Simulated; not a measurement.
## CsPbCl3 (model cell, started as cubic perovskite with Pb in the octahedra), mode at q = (0, -0.5, -0.5) of 43.2i cm⁻¹, pattern of space group no. 127: energy from the parent against largest atomic shift, fitted and tested on a withheld row

System: CsPbCl3 (model cell, started as cubic perovskite with Pb in the octahedra), mode at q = (0, -0.5, -0.5) of 43.2i cm⁻¹, pattern of space group no. 127, 2 Cs, 2 Pb and 6 Cl in the cell. Cell as run: a = 5.735, b = 8.111, c = 8.111 Å, angles 90.0, 90.0, 90.0°, 10 atoms. From the study “CsPbCl3 (model cell, started as cubic perovskite with Pb in the octahedra): following an unstable mode”.

Method: DFT PBE, scalar-relativistic, plane waves, PAW; PAW set soft_1. Settings shared by all rows: cutoff 420 eV. Of the 4 patterns followed to their end from this parent, this one ends 0.329 meV/atom above the lowest, I4/mcm. Another end point lies within 1 meV/atom; how such a difference moves with mesh and cutoff was not tested. Each path keeps the symmetry of its pattern, so a lower phase may lie along a pattern not tried. An optical mode within 15 cm⁻¹ of zero is at the mercy of small errors in the force constants, and even its sign is uncertain. Spin-orbit coupling is left out, which can matter for the heavy elements here.

Results; the value marked ? is withheld:

```tsv
largest atomic shift (Å)	energy from the parent (meV/atom)
0	0.000
0.04	-0.078
0.08	?
0.14	-0.925
0.22	-2.173
0.32	-4.160
0.45	-6.666
0.6	-7.674
```

What energy from the parent should the row at largest atomic shift = 0.08 Å hold? Fit a suitable law to the other rows.

**Law.** Measured from the parent, where it is zero, the energy is expanded in even powers of the amplitude, as for a mode whose two signs are alike. In symbols, E = c2 u² + c4 u⁴ + c6 u⁶, with energy from the parent in meV/atom.

**Fit.** Least squares on 6 rows gives c2 = -48.7806, c4 = 80.9592 and c6 = -12.9741.

```tsv
largest atomic shift (Å)	computed	fit	computed − fit
0.04	-0.078	-0.0778	-0.0002
0.14	-0.925	-0.9251	0.0001
0.22	-2.173	-2.1728	-0.0002
0.32	-4.160	-4.1601	0.0001
0.45	-6.666	-6.6660	0.0000
0.6	-7.674	-7.6740	0.0000
```

The quadratic term is negative, so the parent is unstable along this mode; the fit's minimum lies at u = 0.572 Å, 7.75 meV/atom down.

**Prediction.** At largest atomic shift = 0.08 Å the law predicts -0.3089 meV/atom. The computed value is -0.309 meV/atom, within one unit of its last digit of the prediction. The row lies between fitted rows, so this is an interpolation. The miss is of the size of the rounding of the printed values.

Measured cost of this study's runs, whether or not they are used above (PBE, CsPbCl3, cutoff 420 eV), all on 8 threads of Arm Neoverse V1, shared host:

| run | atoms | k-mesh | q-mesh | runs | wall time |
| --- | --- | --- | --- | --- | --- |
| SCF | 5 | 4×4×4 | – | 1 | 1.3 s |
| cell relaxation | 5 | 6×6×6 | – | 2 | 2.3 to 4.8 s each |
| DFPT phonons | 5 | 6×6×6 | – | 1 | 49 s |
| cell relaxation | 5 | 8×8×8 | – | 1 | 4 s |
| DFPT phonons | 5 | 8×8×8 | – | 1 | 93 s |
| DFPT phonons | 5 | 8×8×8 | 2×2×2 | 1 | 3.3 min |
| SCF | 10 | 6×6×6 | – | 24 | 3.7 to 13 s each |
| cell relaxation | 10 | 6×6×6 | – | 6 | 14 to 71 s each |
| DFPT phonons | 10 | 6×6×6 | – | 3 | 8 to 14 min each |
| SCF | 10 | 6×4×4 | – | 8 | 5.6 to 7.2 s each |

[Logs are printed without paths, hosts, clocks, repeated set-up lines and the standing remarks that a program may print on its own settings, such as how far it seeks lower states.]

[Hosts, paths, dates, database ids (printed as entryN), source tags and the programs' standing remarks are cut or masked in the printed files.]
